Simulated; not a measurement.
Computed results, one entry a study.

### Lattice dynamics of LaP (model cell, started as CsCl type)

Symmetry: Pm-3m, No. 221, cubic system. Conventional cell: a = 3.641 Å, b = 3.641 Å, c = 3.641 Å, α = 90.00°, β = 90.00°, γ = 90.00°. Nearest to La lie 8 P at 3.15 Å. P has 8 La at 3.15 Å nearest. Farther neighbours are not listed.

```xyz
2
Lattice="3.6415 0.0000 0.0000 0.0000 3.6415 0.0000 0.0000 0.0000 3.6415" Properties=species:S:1:pos:R:3 pbc="T T T"
La    0.0000    0.0000    0.0000
P     1.8207    1.8207    1.8207
```

* method: DFT PBE, scalar-relativistic, plane waves, PAW
* program: unnamed code
* settings of one run: cutoff 420 eV, 12×12×12 k-mesh, 4×4×4 q-mesh, Methfessel-Paxton occupations, smearing width 0.15 eV
* cost: 2 runs, 4.3 min in all on 4 threads of Arm Neoverse V2, shared host (the runs of this entry)
* notes: The structure was built from a prototype and need not be the compound’s stable phase. The program’s warnings: eigensolver not converged and vibrations at or below zero. With no gap, or one that is small against the smearing, the frequencies hang on the k mesh and the smearing, most of all near Kohn anomalies. A semilocal functional can close a gap that the real compound would have, so the metallic treatment may be an artefact of the level. Spin-orbit coupling is left out, which can matter for the heavy elements here. A phonon run warned that its eigensolver left some bands unconverged in a pass. The starting cell was built on a prototype and not taken from a measurement, so the phase need not exist. These are harmonic frequencies at zero temperature: anharmonic shifts, linewidths and thermal expansion are left out.
* space group (within 0.01 Å): Pm-3m
* volume per atom: 24.1 Å³
* electronic character: no gap on this mesh
* highest optical mode at the zone centre (no LO-TO term): 88.8 cm⁻¹
* lowest optical zone-centre mode: 88.8 cm⁻¹
* lowest mode on the q mesh (acoustic modes at Γ apart): -73.2 cm⁻¹
* highest frequency on the path or at a solved wavevector: 269 cm⁻¹
* imaginary modes on the 4×4×4 q mesh: yes

Modes are clearly imaginary (beyond 10i cm⁻¹) at 5 of the 10 irreducible wavevectors, most at q = (0, -0.5, -0.5) (73.2i cm⁻¹), so this structure is not a minimum of the energy. The optical modes at Γ form one degenerate level at 89 cm⁻¹.

[Logs are printed without paths, hosts, clocks, repeated set-up lines and the standing remarks that a program may print on its own settings, such as how far it seeks lower states.]

[Hosts, paths, dates, database ids (printed as entryN), source tags and the programs' standing remarks are cut or masked in the printed files.]
